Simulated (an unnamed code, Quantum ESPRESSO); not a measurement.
# The work function of Al(100), 5 layers, one monolayer of H on hollow sites, level by level, part 3 of 6

Aim: the work function of each face of Al(100), 5 layers, one monolayer of H on hollow sites, and how it moves with functional, pseudopotentials and boundary condition.

Quantum ESPRESSO 7.5; plane-wave DFT, PBE, GBRV ultrasoft pseudopotentials; geometry and cross-check by the unnamed code with PAW datasets.

So far. Step 4 (Electrostatic potential): The vacuum is flat to 0.1 meV/Å, so its level is well defined. Inside the slab the curve depends on the local part of the pseudopotentials; only the vacuum level has a meaning of its own. Step 5 (Macroscopic average): Where the running mean is not flat inside, average.x's window, rounded to the grid, doesn't match the spacings there.

## Step 6: Density by pp.x

The density shows how far the electrons spill into the vacuum.

File rho.in:

```
&inputpp
  prefix = 'scf'
  outdir = './out'
  filplot = 'rho.dat'
  plot_num = 0
/
```

Run with:

```bash
$ OMP_NUM_THREADS=1 mpirun -n 2 pp.x -in rho.in > rho.out
```

Log:

```text
[banner, memory and clock lines left out]
Program POST-PROC v.7.5 starts

          URL

     ./out/scf.save/

     IMPORTANT: XC functional enforced from input :
     Exchange-correlation= PBE
                           (   1   4   3   4   0   0   0)
     Any further DFT definition will be discarded
     Please, verify this is what you really want

     negative rho (up, down):  2.910E-04 0.000E+00

     Adding external electric field

     Computed dipole along edir(3) :
        Dipole                0.0280 Ry au,          0.0711 Debye
        Dipole field          0.0002 Ry au,

        Potential amp.       -0.0230 Ry
        Total length         49.1631 bohr

     Calling punch_plot, plot_num =   0
     Writing data to file  rho.dat
     Message from routine chdens:
     namelist plot not found or invalid, exiting
```

Read from the output:

```
electrons by integration : 16.00 e
```

The valence density, planar mean oscillates, so the rows of the table below give means over windows of 1.98 Å about each position, cut where the curve ends. Its maxima inside the range that stand out by 2 % of the span (Å: e/Å³): 8.4: 0.176, 9.4: 0.194, 10.3: 0.178, 11.4: 0.197, 12.3: 0.178, 13.3: 0.201, 14.3: 0.176, 15.4: 0.196, 17.1: 0.256. Its minima: 8.6: 0.164, 10.0: 0.166, 10.6: 0.163, 12.1: 0.164, 12.6: 0.165, 14.1: 0.163, 14.7: 0.164, 16.0: 0.167.

Mean over planes. Table of valence density, planar mean by z; means over each step:

```csv
z (Å),"valence density, planar mean (e/Å³)"
2.97,4.7e-6
4.95,9.1e-4
6.93,0.0614
8.91,0.178
10.89,0.181
12.87,0.183
14.85,0.180
16.83,0.188
18.81,0.0134
20.79,4.8e-5
22.77,0
```

Valence density in the ca plane at fractional y = 0.500, with atoms of Al and H within 0.2 Å of it. It is the smooth field of the valence electrons, not physical close to the nuclei.

Ten steps, logarithmic in the rise over the least value, from '0' (0.0 e/Å³) to '9' (1.3 e/Å³), each cell a mean:
```
55566655555556666655555543110000000000000000
55665565555556655655556654210000000000000000
55544455555555544555567864210000000000000000
55548655554555387455568985310000000000000000
55546455555555465555568975210000000000000000
55655565555556555655566764210000000000000000
55666665555556666655556543210000000000000000
55566655566555666555555543100000000000000000
```
Columns run along c (16.0 Å, from fractional 0.32 to 0.91 of the cell), rows up along a (2.9 Å). Atoms in or near the plane, at fractional coordinates: Al at (0.38, 0.50), Al at (0.53, 0.50), H at (0.63, 0.50).

The density integrates to 16.000 electrons, as the 16 of the input ask.

## Step 7: Projected density of states

projwfc.x splits the states by atom and orbital; the spilling says how much the atomic basis misses.

File pdos.in:

```
&projwfc
  prefix = 'scf'
  outdir = './out'
  filpdos = 'pdos'
  Emin = -7.486
  Emax = 4.514
  DeltaE = 0.1
  ngauss = 0
  degauss = 0.01
/
```

Run with:

```bash
$ OMP_NUM_THREADS=1 mpirun -n 2 projwfc.x -in pdos.in > pdos.out
```

Log:

```text
[banner, memory and clock lines left out]
Program PROJWFC v.7.5 starts

          URL

     ./out/scf.save/

     IMPORTANT: XC functional enforced from input :
     Exchange-correlation= PBE
                           (   1   4   3   4   0   0   0)
     Any further DFT definition will be discarded
     Please, verify this is what you really want

     negative rho (up, down):  2.910E-04 0.000E+00

     Adding external electric field

     Computed dipole along edir(3) :
        Dipole                0.0280 Ry au,          0.0711 Debye
        Dipole field          0.0002 Ry au,

        Potential amp.       -0.0230 Ry
        Total length         49.1631 bohr

     Gaussian broadening (read from input): ngauss,degauss=   0    0.010000

     Calling projwave ....

  Problem Sizes
  natomwfc =           21
  nbnd     =           12
  nkstot   =           34
  npwx     =         3343
  nkb      =           47

     Atomic states used for projection
     (read from pseudopotential files):

     state #   1: atom   1 (Al ), wfc  1 (l=0 m= 1)
     state #   2: atom   1 (Al ), wfc  2 (l=1 m= 1)
     state #   3: atom   1 (Al ), wfc  2 (l=1 m= 2)
     state #   4: atom   1 (Al ), wfc  2 (l=1 m= 3)
     state #   5: atom   2 (Al ), wfc  1 (l=0 m= 1)
     state #   6: atom   2 (Al ), wfc  2 (l=1 m= 1)
     state #   7: atom   2 (Al ), wfc  2 (l=1 m= 2)
     state #   8: atom   2 (Al ), wfc  2 (l=1 m= 3)
     state #   9: atom   3 (Al ), wfc  1 (l=0 m= 1)
     state #  10: atom   3 (Al ), wfc  2 (l=1 m= 1)
     state #  11: atom   3 (Al ), wfc  2 (l=1 m= 2)
     state #  12: atom   3 (Al ), wfc  2 (l=1 m= 3)
     state #  13: atom   4 (Al ), wfc  1 (l=0 m= 1)
     state #  14: atom   4 (Al ), wfc  2 (l=1 m= 1)
     state #  15: atom   4 (Al ), wfc  2 (l=1 m= 2)
     state #  16: atom   4 (Al ), wfc  2 (l=1 m= 3)
     state #  17: atom   5 (Al ), wfc  1 (l=0 m= 1)
     state #  18: atom   5 (Al ), wfc  2 (l=1 m= 1)
     state #  19: atom   5 (Al ), wfc  2 (l=1 m= 2)
     state #  20: atom   5 (Al ), wfc  2 (l=1 m= 3)
     state #  21: atom   6 (H  ), wfc  1 (l=0 m= 1)

[... projections of each state ...]
Lowdin Charges:

     Atom #   1: total charge =   2.9530, s =  1.0994,
     Atom #   1: total charge =   2.9530, p =  1.8536, pz=  0.5718, px=  0.6409, py=  0.6409,
     Atom #   2: total charge =   2.9571, s =  0.9426,
     Atom #   2: total charge =   2.9571, p =  2.0145, pz=  0.6635, px=  0.6755, py=  0.6755,
     Atom #   3: total charge =   2.9607, s =  0.9149,
     Atom #   3: total charge =   2.9607, p =  2.0458, pz=  0.6840, px=  0.6809, py=  0.6809,
     Atom #   4: total charge =   2.9631, s =  0.9158,
     Atom #   4: total charge =   2.9631, p =  2.0473, pz=  0.6846, px=  0.6813, py=  0.6813,
     Atom #   5: total charge =   2.8283, s =  1.0539,
     Atom #   5: total charge =   2.8283, p =  1.7743, pz=  0.5494, px=  0.6125, py=  0.6125,
     Atom #   6: total charge =   1.0907, s =  1.0907,
     Atom #   6: total charge =   1.0907, p =  0.0000, pz=  0.0000, px=  0.0000, py=  0.0000,
     Spilling Parameter:   0.0154
```

Numbers from this step:

* spilling of the projection: 0.0154

Projected DOS an atom over height of the atomic layer and energy from the Fermi level. Columns are the atomic layers from the bottom up.

Values in states/eV, 22 rows by 6 columns, each cell a mean:
```
0.33 0.22 0.34 0.17 0.40 0.03
0.68 0.47 0.44 0.38 0.66 0.09
0.28 0.26 0.29 0.39 0.24 0.08
0.82 0.51 0.42 0.48 0.68 0.07
0.44 0.43 0.35 0.34 0.31 0.11
0.30 0.31 0.44 0.42 0.36 0.07
0.54 0.32 0.33 0.34 0.32 0.10
0.49 0.23 0.32 0.23 0.41 0.06
0.61 0.44 0.44 0.43 0.43 0.12
0.42 0.32 0.30 0.43 0.17 0.17
0.31 0.43 0.32 0.31 0.41 0.03
0.29 0.28 0.26 0.31 0.22 0.16
0.39 0.39 0.58 0.45 0.30 0.12
0.37 0.25 0.25 0.33 0.25 0.16
0.30 0.26 0.23 0.31 0.20 0.20
0.16 0.30 0.23 0.21 0.15 0.06
0.30 0.33 0.32 0.28 0.26 0.17
0.20 0.29 0.34 0.33 0.23 0.13
0.28 0.33 0.30 0.28 0.35 0.18
0.15 0.17 0.16 0.12 0.20 0.09
0.15 0.27 0.25 0.25 0.30 0.10
0.21 0.27 0.19 0.16 0.22 0.09
```
Columns: height of the atomic layer (Å) from 8.3 to 17.1 (not evenly spaced); rows upwards: energy from the Fermi level (eV) from -8 to 1.5.

The atomic orbitals miss 1.5 % of the occupied states; for empty states the projections can miss much more.

## Step 8: Self-consistent run: open boundaries by the effective screening medium

The effective screening medium with bc1 puts vacuum on both sides and removes the images along the normal. The slab must sit about z = 0, symmetry is kept, and the .esm1 file holds the planar potential.

File esm.in:

```
&control
  prefix = 'esm'
  outdir = './out'
  pseudo_dir = './pseudo'
  calculation = 'scf'
  tprnfor = .true.
/
&system
  ibrav = 0
  nat = 6
  ntyp = 2
  ecutwfc = 40
  ecutrho = 200
  occupations = 'smearing'
  smearing = 'mv'
  degauss = 0.02
  assume_isolated = 'esm'
  esm_bc = 'bc1'
/
&electrons
  conv_thr = 1e-07
  mixing_beta = 0.4
  electron_maxstep = 120
  mixing_mode = 'local-TF'
/
ATOMIC_SPECIES
  Al  26.9815  al_pbe_v1.uspp.F.UPF
  H   1.0080  h_pbe_v1.4.uspp.F.UPF
CELL_PARAMETERS angstrom
  2.86378246380000 0.00000000000000 0.00000000000000
  0.00000000000000 2.86378246380000 0.00000000000000
  0.00000000000000 0.00000000000000 27.10000000000000
ATOMIC_POSITIONS crystal
  Al  0.000000000000 0.000000000000 -0.162992669936
  Al  0.500000000000 0.500000000000 -0.088269422636
  Al  0.000000000000 0.000000000000 -0.013546175436
  Al  0.500000000000 0.500000000000 0.060338169850
  Al  0.000000000000 0.000000000000 0.135995625920
  H   0.500000000000 0.500000000000 0.162992669936
K_POINTS automatic
  8 8 1 0 0 0
```

Run with:

```bash
$ OMP_NUM_THREADS=1 mpirun -n 2 pw.x -nk 2 -in esm.in > esm.out
```

Log:

```text
[banner, memory and clock lines left out]
Program PWSCF v.7.5 starts
[citation notice left out]

[...]
Message from routine setup:
[...]
bravais-lattice index     =            0
     lattice parameter (alat)  =       5.4118  a.u.
     unit-cell volume          =    1499.8435 (a.u.)^3
     number of atoms/cell      =            6
     number of atomic types    =            2
     number of electrons       =        16.00
     number of Kohn-Sham states=           12
     kinetic-energy cutoff     =      40.0000  Ry
     charge density cutoff     =     200.0000  Ry
     scf convergence threshold =      1.0E-07
     mixing beta               =       0.4000
     number of iterations used =            8  local-TF  mixing
     Exchange-correlation=  SLA  PW   PBX  PBC
                           (   1   4   3   4   0   0   0)

     Effective Screening Medium Method
     Boundary Conditions: Vacuum-Slab-Vacuum
     total charge in unit cell        =   0.0000
     grid points for fit at edges     =        4

[...]
PseudoPot. # 1 for Al read from file:
     ./pseudo/al_pbe_v1.uspp.F.UPF
     Pseudo is Ultrasoft + core correction, Zval =  3.0
     Generated by new atomic code, or converted to UPF format
     Using radial grid of  893 points,  3 beta functions with:
                l(1) =   0
                l(2) =   1
                l(3) =   2
     Q(r) pseudized with  8 coefficients,  rinner =    0.900   0.900   0.900
                                                       0.900   0.900

     PseudoPot. # 2 for H  read from file:
     ./pseudo/h_pbe_v1.4.uspp.F.UPF
     Pseudo is Ultrasoft, Zval =  1.0
     Generated by new atomic code, or converted to UPF format
     Using radial grid of  615 points,  2 beta functions with:
                l(1) =   0
                l(2) =   0
     Q(r) pseudized with  8 coefficients,  rinner =    0.700

     atomic species   valence    mass     pseudopotential
     Al                3.00    26.98150     Al( 1.00)
     H                 1.00     1.00800     H ( 1.00)

      8 Sym. Ops. (no inversion) found

[...]
number of k points=    15  Marzari-Vanderbilt smearing, width (Ry)=  0.0200
[...]
Dense  grid:    71623 G-vectors     FFT dimensions: (  25,  25, 240)

     Smooth grid:    51267 G-vectors     FFT dimensions: (  24,  24, 216)

     Initial potential from superposition of free atoms

     starting charge      15.9877, renormalised to      16.0000

     negative rho (up, down):  2.255E-04 0.000E+00
     Starting wfcs are   21 randomized atomic wfcs

     Self-consistent Calculation

     iteration #  1     ecut=    40.00 Ry     beta= 0.40
     Davidson diagonalization with overlap
     ethr =  1.00E-02,  avg # of iterations =  3.7

     negative rho (up, down):  1.513E-05 0.000E+00

     total energy              =     -34.45076782 Ry
     estimated scf accuracy    <       0.18231854 Ry

     iteration #  2     ecut=    40.00 Ry     beta= 0.40
[...]
negative rho (up, down):  1.441E-06 0.000E+00

[...]
total energy              =     -34.59432204 Ry
     estimated scf accuracy    <       0.18100753 Ry

     iteration #  3     ecut=    40.00 Ry     beta= 0.40
[...]
total energy              =     -34.57521919 Ry
     estimated scf accuracy    <       0.14543331 Ry

     iteration #  4     ecut=    40.00 Ry     beta= 0.40
[...]
negative rho (up, down):  3.853E-05 0.000E+00

[...]
total energy              =     -34.57965004 Ry
     estimated scf accuracy    <       0.02931940 Ry

     iteration #  5     ecut=    40.00 Ry     beta= 0.40
[...]
total energy              =     -34.59227867 Ry
     estimated scf accuracy    <       0.00760500 Ry

     iteration #  6     ecut=    40.00 Ry     beta= 0.40
[...]
total energy              =     -34.59785882 Ry
     estimated scf accuracy    <       0.00720181 Ry

[...]
iteration # 27     ecut=    40.00 Ry     beta= 0.40
[...]
negative rho (up, down):  2.822E-04 0.000E+00

[...]
total energy              =     -34.59654553 Ry
     estimated scf accuracy    <       0.00000273 Ry

     iteration # 28     ecut=    40.00 Ry     beta= 0.40
[...]
negative rho (up, down):  2.792E-04 0.000E+00

[...]
total energy              =     -34.59654252 Ry
     estimated scf accuracy    <       0.00000191 Ry

     iteration # 29     ecut=    40.00 Ry     beta= 0.40
[...]
negative rho (up, down):  2.832E-04 0.000E+00

[...]
total energy              =     -34.59654141 Ry
     estimated scf accuracy    <       0.00000015 Ry

     iteration # 30     ecut=    40.00 Ry     beta= 0.40
[...]
c_bands:  1 eigenvalues not converged
[...]
negative rho (up, down):  2.873E-04 0.000E+00

[...]
End of self-consistent calculation

          k = 0.0000 0.0000 0.0000 (  6479 PWs)   bands (ev):

   -15.0318 -14.3307 -13.0737 -11.1862  -8.8711  -6.6548  -3.3578  -1.3122
    -0.4296   0.1832   0.3965   1.6902

          k = 0.0000 0.1250 0.0000 (  6455 PWs)   bands (ev):

   -14.7517 -14.0529 -12.7986 -10.9149  -8.6059  -6.3933  -3.1037  -1.7834
    -1.2595  -0.8614  -0.2116   0.0687

[...]
the Fermi energy is    -4.0874 ev

!    total energy              =     -34.59654058 Ry
     estimated scf accuracy    <       0.00000006 Ry
     smearing contrib. (-TS)   =      -0.00158052 Ry
     internal energy E=F+TS    =     -34.59496005 Ry

     The total energy is F=E-TS. E is the sum of the following terms:
     one-electron contribution =     748.41091381 Ry
     hartree contribution      =    -373.25866822 Ry
     xc contribution           =     -21.95740965 Ry
     ewald contribution        =    -387.78979600 Ry

     convergence has been achieved in  30 iterations

     negative rho (up, down):  2.873E-04 0.000E+00

     Forces acting on atoms (cartesian axes, Ry/au):

     atom    1 type  1   force =     0.00000000    0.00000000   -0.00193974
     atom    2 type  1   force =     0.00000000    0.00000000    0.00563760
     atom    3 type  1   force =     0.00000000    0.00000000   -0.00316676
     atom    4 type  1   force =     0.00000000    0.00000000   -0.00091089
     atom    5 type  1   force =     0.00000000    0.00000000   -0.00001670
     atom    6 type  2   force =     0.00000000    0.00000000    0.00046253

     Total force =     0.006828     Total SCF correction =     0.000336

[...]
```

This step gave:

| Quantity | Value |
| --- | --- |
| Fermi energy | -4.087 eV |
| vacuum line at the lower end of the cell, over the Fermi level | 4.253 eV |
| vacuum line at the upper end of the cell, over the Fermi level | 3.921 eV |

The potential energy, planar mean oscillates, so the rows of the table below give means over windows of 2.03 Å about each position, cut where the curve ends. Its maxima inside the range that stand out by 2 % of the span (Å: eV): -3.4: -2.00, -1.4: -1.93, 0.7: -2.16, 2.7: -1.79. Its minima: -4.4: -11.8, -2.4: -11.9, -0.3: -11.9, 1.6: -12.0, 3.7: -12.3.

Electrostatic potential energy of an electron; zero at the Fermi level. Table of potential energy, planar mean by z; means over each step:

z (Å), potential energy, planar mean (eV) and a bar from the least value:
```
   -12.54        4.3 ##############################
   -10.51        4.3 ##############################
    -8.48        4.2 ##############################
    -6.45        3.5 ############################
    -4.42       -6.3 ##
    -2.39       -6.7 #
    -0.36       -6.7 #
     1.67       -6.7 #
     3.70       -7.3 
     5.73        3.0 ###########################
     7.76        3.9 #############################
     9.79        3.9 #############################
    11.82        3.9 #############################
```

The vacuum levels are read from the outermost 0.7 Å of the cell on either side.

The run needed 30 iterations to bring the estimated error under 1e-07 Ry; the largest force on any atom, held or free, is 0.14 eV/Å.

The upper level is 3.921 eV against 3.924 eV from the periodic run.

(Continued in part 4 of 6.)

[Logs are printed without paths, hosts, clocks, repeated set-up lines and the standing remarks that a program may print on its own settings, such as how far it seeks lower states.]

[Hosts, paths, dates, database ids (printed as entryN), source tags and the programs' standing remarks are cut or masked in the printed files.]

[Maps of the electrostatic potential energy from the unnamed code leave out the sawtooth potential of an applied field or a dipole correction, so their vacuum need not be flat; planar profiles and work functions include it.]
